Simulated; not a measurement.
## CdS (Hawleyite, F-43m): thermal expansion under pressure

How does compression alter the response of CdS (Hawleyite) to heat?

Main program and level: unnamed code; DFT RPBE, scalar-relativistic, plane waves, PAW.

**1. The structure**

It takes space group F-43m (No. 216, cubic). The conventional cell has a = 5.833 Å, b = 5.833 Å, c = 5.833 Å, α = 90.00°, β = 90.00°, γ = 90.00°. Nearest to Cd lie 4 S at 2.53 Å. S has 4 Cd at 2.53 Å nearest. Farther neighbours and most contacts between anions are not listed.

As a file:

```cif
data_structure
_symmetry_space_group_name_H-M 'F-43m'
_symmetry_Int_Tables_number 216
_cell_length_a 5.8330
_cell_length_b 5.8330
_cell_length_c 5.8330
_cell_angle_alpha 90.000
_cell_angle_beta 90.000
_cell_angle_gamma 90.000
_cell_volume 198.46
loop_
_atom_site_label
_atom_site_type_symbol
_atom_site_symmetry_multiplicity
_atom_site_Wyckoff_symbol
_atom_site_fract_x
_atom_site_fract_y
_atom_site_fract_z
_atom_site_occupancy
Cd1 Cd 4 a 0.00000 0.00000 0.00000 1
S1 S 4 d 0.25000 0.25000 0.75000 1
```

**2. Probe on a coarse mesh**

A cheap single point shows whether the cell is a metal or an insulator and how far it is from rest; that sets the k-mesh and the occupations of what follows.

The input, input.yaml:

```yaml
crystal:
  lattice:
    - [0.0, 2.9165, 2.9165]
    - [2.9165, 0.0, 2.9165]
    - [2.9165, 2.9165, 0.0]
  atoms:
    - { symbol: Cd, position: [0.0, 0.0, 0.0] }
    - { symbol: S, position: [0.25, 0.25, 0.25] }
kpoints:
  mp_grid: { grid: [6, 6, 6] }
hamiltonian:
  xc: rpbe
scf:
  occupations: { method: gaussian, width: 0.1 }
output:
  forces: true
  stress: true
  eigenvalues: true
```

On the command line:

```sh
$ dft run input.yaml --threads 4 --pin off --max-ram 8192MiB --backend cpu --events-out ev --progress --plain --runs-dir out
```

Numbers of over 12 decimals in the logs are rounded to 6 here.

The program printed:

```text
Engine: dft, aarch64-unknown-linux-gnu
Pseudopotentials: kind: paw
Pseudopotential: Cd, paw, valence charge 20, recommended cutoff 420 eV (normal), Cd.paw
Pseudopotential: S, paw, valence charge 6, recommended cutoff 420 eV (normal), S.paw
Functional definition: RPBE
  parameter kappa = 0.804
  parameter beta = 0.066725
  exchange = rpbe_x(kappa = kappa, mu = beta*pi^2/3)
  correlation = pbe_c(beta = beta)
Crystal: 2 atoms, lattice volume = 49.615 Å³
Basis set: ecut = 420 eV, 941 PW (Γ), exchange–correlation on 60×60×60 points (8 copies of the dense FFT grid, shifted against one another)
Bands: 17, of which v1, the nominal top of the filled ones, is band 13 counted from 1 (12 counted from 0)
Symmetry: 24 space group operations
Space group: F-43m (ITA 216), of the structure as read, at distance tolerance 3.7e-5 Å
k-points: 16 of 216 (time reversal used)
Non-local potential: Cd, projectors of the file, l = 0: 3, l = 1: 2, l = 2: 2, l = 3: 1
Non-local potential: S, projectors of the file, l = 0: 2, l = 1: 2, l = 2: 2
PAW form: soft (Blöchl's): semilocal exchange-correlation on the pseudo side does not see the compensation charge
PAW frozen core: Cd, regenerated for the run's functional, and the local potential with it (the file was generated under x = pbe(κ = 0.804, μ = 0.219515), c = pbe(β = 0.066725))
PAW frozen core: S, regenerated for the run's functional, and the local potential with it (the file was generated under x = pbe(κ = 0.804, μ = 0.219515), c = pbe(β = 0.066725))
PAW one-centre angular grid: Cd, 590 points (default); XC on 64 Gauss nodes
PAW one-centre angular grid: S, 110 points (default); XC on 64 Gauss nodes
Initial density: superposition of atomic densities (neutral atoms: chi_scale 0, normalization atom), corrected by the library's trained network
Initial wavefunctions: pseudopotential atomic-orbital guess
Functional: x = rpbe, c = pbe(β = 0.066725)
SCF iter   1: F=—  HF=-9169.531981 eV  |F-HF|=—  |Δ(HF+E_count)|=         —  Δρ=3.67e-3  dr2=5.90e-3  ethr=1.77e-3  ⟨swp⟩=5.0  Hψ=1298  notcnv=0
preconditioner: auto → none  [insulator: Δε(μ)=1.343 eV  Ē_g=12.517 eV  σ=0.100 eV  W_gap=1.00  n_scr=14 (ndim 8)  ℏωp=22.4 eV  f_vac=0.128  D(μ)=0.00/eV (n_scr^D=0)  ε∞_Penn≈4.2]
SCF iter   2: F=—  HF=-9169.531510 eV  |F-HF|=—  |Δ(HF+E_count)|=   4.71e-4  Δρ=1.19e-3  dr2=3.89e-4  ethr=2.27e-5  ⟨swp⟩=2.6  Hψ=626  notcnv=0
SCF iter   3: F=—  HF=-9169.531570 eV  |F-HF|=—  |Δ(HF+E_count)|=   6.03e-5  Δρ=5.26e-4  dr2=9.03e-5  ethr=1.50e-6  ⟨swp⟩=2.7  Hψ=510  notcnv=0
SCF iter   4: F=—  HF=-9169.531636 eV  |F-HF|=—  |Δ(HF+E_count)|=   6.55e-5  Δρ=1.46e-4  dr2=1.62e-5  ethr=3.47e-7  ⟨swp⟩=2.1  Hψ=381  notcnv=0
SCF iter   5: F=—  HF=-9169.531634 eV  |F-HF|=—  |Δ(HF+E_count)|=   2.08e-6  Δρ=2.08e-5  dr2=1.49e-7  ethr=6.24e-8  ⟨swp⟩=2.0  Hψ=404  notcnv=0
SCF iter   6: F=-9169.531634 eV  HF=-9169.531634 eV  |F-HF|=1.65e-9  |Δ(HF+E_count)|=   4.62e-7  Δρ=5.63e-6  dr2=1.39e-8  ethr=3.85e-10  ⟨swp⟩=6.1  Hψ=1239  notcnv=0
SCF 1 converged in 6 iterations: F = -9169.531634 eV  dr2 = 1.39e-8
  greatest PAW one-centre occupation: 1.000 electrons in one spin orbital (limit 2), on the Cd atom at site 0 (counted from 0), in its partial waves of l = 0
SCF converged after 6 iterations
Free energy (F): -9169.531634 eV
Harris-Foulkes:  -9169.531634 eV  (|F-HF|=1.65e-9)
Internal energy: -9169.531634 eV  (E = F + TS)
E sigma→0 (E₀):  -9169.531634 eV
Fermi energy:    7.701174 eV
--- Per-component energies (eV) ---
  E_band       = -503.358271
  E_kinetic    = 612.199853
  E_local      = -4012.525874  (includes V_loc(G=0)·N_el)
  E_nonlocal   = 60.697210
  E_hartree    = 1845.135068
  E_xc         = -274.648931
  E_vxc        = -309.262146  (∫ρ·V_xc dr)
  E_paw        = -4695.258930  (= ΣΔE_a)
  E_vpaw       = -544.736460  (= ΣTr[D̂ρ^β])
  E_aug_tail   = 0.000016  (compensation charges beyond the density's cutoff)
  E_ewald      = -2704.981299
  E_core_change = -0.148748  (= ΣΔE_core)
  E_smearing   = -0.000000  (= −TS)
  E_closure    = 0.000000  (closes the sum)
  Σ components = -9169.531634   (vs F -9169.531634, Δ=0.00e0)
--- Forces (eV/Å), atoms counted from 1 ---
  atom   1  Cd     0.00000000    -0.00000000     0.00000000
  atom   2  S     -0.00000000     0.00000000     0.00000000
  max |Σ_I F_I| component: 1.67e-16 eV/Å
--- Stress (GPa, compression-positive) ---
        5.095100       0.000000      -0.000000
       -0.000000       5.095100       0.000000
        0.000000       0.000000       5.095100
  P = ⅓ Tr σ = 5.0951 GPa (50.951 kbar)
--- Band table (eV; the first three rows and the last of 16) ---
  k-point 0: bands = [... 9 lower, -0.2128, 7.0321, 7.0321, 7.0321, 8.3621, 13.6455, 13.6455, 13.6455]
  k-point 1: bands = [... 9 lower, -0.2134, 5.5693, 6.8298, 6.8298, 9.4844, 13.3430, 13.9592, 13.9592]
  k-point 2: bands = [... 9 lower, -0.1960, 3.6839, 6.4606, 6.4606, 10.1505, 13.9189, 14.1905, 14.1905]
  k-point 15: bands = [... 9 lower, 0.3768, 3.1660, 4.8980, 4.9553, 11.9241, 12.2128, 15.3346, 15.5920]
```

Run time: 0.47 s. Hardware: 4 threads of Arm Neoverse V2, shared host; peak memory 0.29 GiB; 1.3 s of CPU time.

In the SCF lines HF is the Harris–Foulkes energy and dr2 the Hartree energy of the density residual, in eV; the loop may stop once dr2 is under the threshold and the program's other checks hold. Hψ counts applications of the Hamiltonian.

Numbers from this step:

```yaml
pressure: 5.095 GPa
gap_on_the_k_mesh: 1.330 eV
volume_per_atom: 24.81 Å³
```

The start is under 5.1 GPa at this level and looks like an insulator or semiconductor on this mesh.

**3. Relaxation**

Phonons are second derivatives about a minimum, so cell and atoms are relaxed first, inside the symmetry of the start.

input.yaml, the sections that differ from step 2:

```yaml
kpoints:
  mp_grid: { grid: [8, 8, 8] }
scf:
  occupations: { method: gaussian, width: 0.02 }
output:
  forces: true
  stress: true
  eigenvalues: true
  write_density: true
  write_potential: true
  elf: true
  volumetric_format: npy
relax:
  adjacent_minimum: "off"
  f_tol: 0.005
  max_steps: 80
  cell: { stress_tol: 0.05 }
# crystal, hamiltonian: as in step 2
```

The program printed:

```text
[...]
Crystal: 2 atoms, lattice volume = 49.615 Å³
Basis set: ecut = 420 eV, 941 PW (Γ), exchange–correlation on 60×60×60 points (8 copies of the dense FFT grid, shifted against one another)
Bands: 17, of which v1, the nominal top of the filled ones, is band 13 counted from 1 (12 counted from 0)
Symmetry: 24 space group operations
[...]
k-points: 29 of 512 (time reversal used)
[...]
SCF iter   1: F=—  HF=-9169.533760 eV  |F-HF|=—  |Δ(HF+E_count)|=         —  Δρ=3.64e-3  dr2=5.71e-3  ethr=1.77e-3  ⟨swp⟩=5.8  Hψ=2528  notcnv=0
[...]
SCF iter   6: F=-9169.533432 eV  HF=-9169.533432 eV  |F-HF|=3.84e-10  |Δ(HF+E_count)|=   4.40e-7  Δρ=5.64e-6  dr2=1.31e-8  ethr=3.85e-10  ⟨swp⟩=10.2  Hψ=3483  notcnv=0
SCF 1 converged in 6 iterations: F = -9169.533432 eV  dr2 = 1.31e-8
[...]
relax step   1: F+E_penalty+E_count = -9169.53343185 eV  Δ(F+E_penalty+E_count) = +0.000e0 eV  max|allowed force component| = 1.619e-16 eV/Å  Δτ_max = 0.0000 Å  P = +5.087 GPa  Ω = 49.615 Å³  (6 SCF iters, dr2 threshold 1.00e-7 eV, accepted)
Crystal: 2 atoms, lattice volume = 53.766 Å³
Basis set: ecut = 420 eV, 1067 PW (Γ), exchange–correlation on 60×60×60 points (8 copies of the dense FFT grid, shifted against one another)
[...]
iter 1 solved again at ethr=1.07e-5 eV; its pass at ethr=3.10e-3 eV (dr2=2.79e-3 eV) is discarded
[...]
SCF iter   6: F=-9169.599105 eV  HF=-9169.599105 eV  |F-HF|=6.43e-8  |Δ(HF+E_count)|=   2.17e-6  Δρ=4.25e-6  dr2=9.39e-9  ethr=7.69e-10  ⟨swp⟩=10.4  Hψ=3553  notcnv=0
SCF 2 converged in 6 iterations: F = -9169.599105 eV  dr2 = 9.39e-9
relax step   2: F+E_penalty+E_count = -9169.59910507 eV  Δ(F+E_penalty+E_count) = -6.567e-2 eV  max|allowed force component| = 9.252e-17 eV/Å  Δτ_max = 0.0000 Å  P = +0.395 GPa  Ω = 53.766 Å³  energy of the carried Pulay correction = -9.839e-4 eV  (6 SCF iters, dr2 threshold 2.00e-7 eV, accepted)
Crystal: 2 atoms, lattice volume = 54.147 Å³
[...]
SCF iter   4: F=-9169.599556 eV  HF=-9169.599556 eV  |F-HF|=2.73e-8  |Δ(HF+E_count)|=   2.54e-7  Δρ=9.05e-6  dr2=3.29e-8  ethr=7.69e-10  ⟨swp⟩=9.0  Hψ=3349  notcnv=0
SCF 3 converged in 4 iterations: F = -9169.599556 eV  dr2 = 3.29e-8
relax step   3: F+E_penalty+E_count = -9169.59955632 eV  Δ(F+E_penalty+E_count) = -4.513e-4 eV  max|allowed force component| = 9.021e-17 eV/Å  Δτ_max = 0.0000 Å  P = +0.057 GPa  Ω = 54.147 Å³  energy of the carried Pulay correction = -1.068e-3 eV  (4 SCF iters, dr2 threshold 2.00e-7 eV, accepted)
[...]
relax step   4: F+E_penalty+E_count = -9169.59955400 eV  Δ(F+E_penalty+E_count) = +2.324e-6 eV  max|allowed force component| = 4.395e-17 eV/Å  Δτ_max = 0.0000 Å  P = +0.001 GPa  Ω = 54.212 Å³  energy of the carried Pulay correction = -1.082e-3 eV  (4 SCF iters, dr2 threshold 8.03e-9 eV, accepted)
[...]
SCF iter   6: F=-9169.600491 eV  HF=-9169.600491 eV  |F-HF|=2.73e-11  |Δ(HF+E_count)|=   1.74e-9  Δρ=2.15e-7  dr2=7.38e-12  ethr=1.00e-12  ⟨swp⟩=4.0  Hψ=2378  notcnv=0
SCF 5 converged in 6 iterations: F = -9169.600491 eV  dr2 = 7.38e-12
relax step   5: F+E_penalty+E_count = -9169.60049130 eV  Δ(F+E_penalty+E_count) = -9.373e-4 eV  max|allowed force component| = 4.163e-17 eV/Å  Δτ_max = 0.0000 Å  P = -0.010 GPa  Ω = 54.212 Å³  stress off target by 9.59e-3 GPa  SCF on the basis re-selected at this cell (its energy is not comparable with the rows above)  (6 SCF iters)
basis re-selected at this cell: Δ(F+E_penalty+E_count) = -9.373e-4 eV, ΔP = -0.011 GPa vs the last step (what re-selecting the basis moved, of the pressure what is left beyond the Pulay correction that the steps carried, after the strain that the cell walked since its last selection, with what the two solves' SCF thresholds leave and, on support functions, any second-order correction that the steps lacked; it is no m [...]
SCF converged after 6 iterations
Free energy (F): -9169.600491 eV
[...]
Internal energy: -9169.600491 eV  (E = F + TS)
E sigma→0 (E₀):  -9169.600491 eV
Fermi energy:    6.416799 eV
[...]
--- Stress (GPa, compression-positive) ---
       -0.009591      -0.000000      -0.000000
       -0.000000      -0.009591       0.000000
       -0.000000       0.000000      -0.009591
  P = ⅓ Tr σ = -0.0096 GPa (-0.096 kbar)
--- Band table (eV; the first three rows and the last of 29) ---
  k-point 0: bands = [... 9 lower, -1.2403, 5.8492, 5.8492, 5.8492, 6.9840, 12.4687, 12.4687, 12.4687]
  k-point 1: bands = [... 9 lower, -1.2408, 4.9236, 5.7486, 5.7486, 7.7723, 12.2148, 12.6437, 12.6437]
  k-point 2: bands = [... 9 lower, -1.2364, 3.6139, 5.5204, 5.5204, 8.5676, 12.1776, 12.9243, 12.9243]
  k-point 28: bands = [... 9 lower, -0.7399, 2.3988, 3.9928, 3.9974, 10.9518, 11.4628, 13.0327, 14.0943]
--- Relaxed structure (4 steps of the walk, 4 accepted, 1 SCFs on fresh bases) ---
  F+E_penalty+E_count = -9169.60049130 eV   max|allowed force component| = 4.163e-17 eV/Å   (the final SCF, on the basis selected at the relaxed cell)
  cell:  # Å, volume = 54.2116 Å³
    - [0, 3.003914, 3.003914]
    - [3.003914, 0, 3.003914]
    - [3.003914, 3.003914, 0]
  atoms:
    - { symbol: Cd, position: [0, 0, 0] }
    - { symbol: S, position: [0.250000, 0.250000, 0.25] }
```

Elapsed: 3.3 s, on 4 threads; peak memory 0.35 GiB; 11 s of CPU time.

Step by step:

| step | energy less that of the first step (eV) | largest force component (eV/Å) | pressure (GPa) | volume (Å³) |
| --- | --- | --- | --- | --- |
| 1 | 0.0000 | 0.0000 | 5.09 | 49.62 |
| 2 | -0.0657 | 0.0000 | 0.39 | 53.77 |
| 3 | -0.0661 | 0.0000 | 0.06 | 54.15 |
| 4 | -0.0661 | 0.0000 | 0.00 | 54.21 |
| 5* | -0.0671 | 0.0000 | -0.01 | 54.21 |

Relaxation steps marked * repeat the geometry before them on a plane-wave basis chosen anew for their cell, so energy and pressure can jump there.

The run keeps the 24 symmetry operations that it works with, so distortions that break them were not tested.

| conventional cell, symmetrised | before | after | change |
| --- | --- | --- | --- |
| a (Å) | 5.833 | 6.008 | +3.0 % |
| b (Å) | 5.833 | 6.008 | +3.0 % |
| c (Å) | 5.833 | 6.008 | +3.0 % |
| volume (Å³/atom) | 24.81 | 27.11 | +9.3 % |

The relaxed structure:

```cif
data_structure
_symmetry_space_group_name_H-M 'P 1'
_symmetry_Int_Tables_number 1
_cell_length_a 4.2482
_cell_length_b 4.2482
_cell_length_c 4.2482
_cell_angle_alpha 60.000
_cell_angle_beta 60.000
_cell_angle_gamma 60.000
_cell_volume 54.21
loop_
_atom_site_label
_atom_site_type_symbol
_atom_site_fract_x
_atom_site_fract_y
_atom_site_fract_z
_atom_site_occupancy
Cd1 Cd 0.00000 0.00000 0.00000 1
S2 S 0.25000 0.25000 0.25000 1
```

Numbers from this step:

```yaml
pressure: -0.009591 GPa
gap_on_the_k_mesh: 1.135 eV
volume_per_atom: 27.11 Å³
```

Valence density in the ac plane of a cell with a along [110], b along [-110] and c along [001] of the cube at fractional y = 0.000, with atoms of Cd and S within 0.2 Å of it. It is the smooth field of the valence electrons, not physical close to the nuclei.

Ten steps, logarithmic in the rise over the least value, from '_' (0 e/Å³) to '@' (22 e/Å³), each cell a mean:
```
@@##==............::**%%@@##==............::**%%
**++::::::----::::::==****++::::::----::::::==**
::::..::----------::..::::::..::----------::..::
____..::--::..----::..______..::--::..----::..__
____..::----::----..________..::----::----..____
______..::------::..__________..::------::..____
________..::::::..______________..::::::..______
__________....____________________....__________
________________________________________________
________________________________________________
________________________________________________
________________________________________________
....__________________......__________________..
==--..____________..::====--..____________..::==
%%**--..__________::++##%%**--..__________::++##
@@%%==..________..--**@@@@%%==..________..--**@@
```
Columns run along a (8.5 Å), rows up along c (6.0 Å), edges of the conventional cell, whose origin can differ from the input's. Atoms in or near the plane, at fractional coordinates: Cd at (0.50, 0.00), Cd at (0.00, 0.00), S at (0.75, 0.75), S at (0.25, 0.75).

ELF in the ac plane of a cell with a along [110], b along [-110] and c along [001] of the cube at fractional y = 0.000, with atoms of Cd and S within 0.2 Å of it. It is the smooth field of the valence electrons, not physical close to the nuclei.

Ten even steps from '0' (0.01) to '9' (0.86), each cell a mean:
```
863257863257863257863257
542489996234542489996234
223898799522223898799522
125993169831125993169831
026984379841026984379841
015899898630015899898630
002589987410002589987410
000246653100000246653100
000011210000000011210000
000000000000000000000000
000000000000000000000000
000000000000000000000000
111000000111111000000111
332100001123332100001123
653110011246653110011246
974223321258974223321258
```
Columns run along a (8.5 Å), rows up along c (6.0 Å), edges of the conventional cell, whose origin can differ from the input's. Atoms in or near the plane, at fractional coordinates: Cd at (0.50, 0.00), Cd at (0.00, 0.00), S at (0.75, 0.75), S at (0.25, 0.75).

Electrostatic potential energy in the ac plane of a cell with a along [110], b along [-110] and c along [001] of the cube at fractional y = 0.000, with atoms of Cd and S within 0.2 Å of it. With pseudopotentials it is smooth inside the atoms' cores, unlike the true potential.

Ten even steps from '_' (-27 eV) to '@' (11 eV), each cell a mean:
```
__::==##@@@@@@@@%%**::..__::==##@@@@@@@@%%**::..
::--**%%##++++**%%##==--::--**%%##++++**%%##==--
**##%%##--____..**%%##****##%%##--____..**%%##**
%%@@@@##..__..__==%%@@@@%%@@@@##..__..__==%%@@@@
@@@@@@##..______++%%@@@@@@@@@@##..______++%%@@@@
@@@@@@%%++::..--##@@@@@@@@@@@@%%++::..--##@@@@@@
@@@@@@@@%%%%##%%@@@@@@@@@@@@@@@@%%%%##%%@@@@@@@@
@@@@@@@@@@@@@@@@@@@@@@@@@@@@@@@@@@@@@@@@@@@@@@@@
@@@@@@@@@@@@@@@@@@@@@@@@@@@@@@@@@@@@@@@@@@@@@@@@
@@@@@@@@@@@@@@@@@@@@@@@@@@@@@@@@@@@@@@@@@@@@@@@@
@@@@@@@@@@@@@@@@@@@@@@@@@@@@@@@@@@@@@@@@@@@@@@@@
@@@@@@@@@@@@@@@@@@@@@@@@@@@@@@@@@@@@@@@@@@@@@@@@
%%%%@@@@@@@@@@@@@@@@%%%%%%%%@@@@@@@@@@@@@@@@%%%%
==++##@@@@@@@@@@@@%%**====++##@@@@@@@@@@@@%%**==
..::++%%@@@@@@@@%%**--::..::++%%@@@@@@@@%%**--::
__..--##@@@@@@@@%%++::____..--##@@@@@@@@%%++::__
```
Columns run along a (8.5 Å; values clipped at the 3rd and 97th percentile), rows up along c (6.0 Å), edges of the conventional cell, whose origin can differ from the input's. Atoms in or near the plane, at fractional coordinates: Cd at (0.50, 0.00), Cd at (0.00, 0.00), S at (0.75, 0.75), S at (0.25, 0.75).

The relaxation ends with a pressure of -0.01 GPa.

(Part 1 of 4 ends here.)

[Logs are printed without paths, hosts, clocks, repeated set-up lines and the standing remarks that a program may print on its own settings, such as how far it seeks lower states.]

[Hosts, paths, dates, database ids (printed as entryN), source tags and the programs' standing remarks are cut or masked in the printed files.]

[A step with changed settings may run another functional than the one named; its input shows which.]
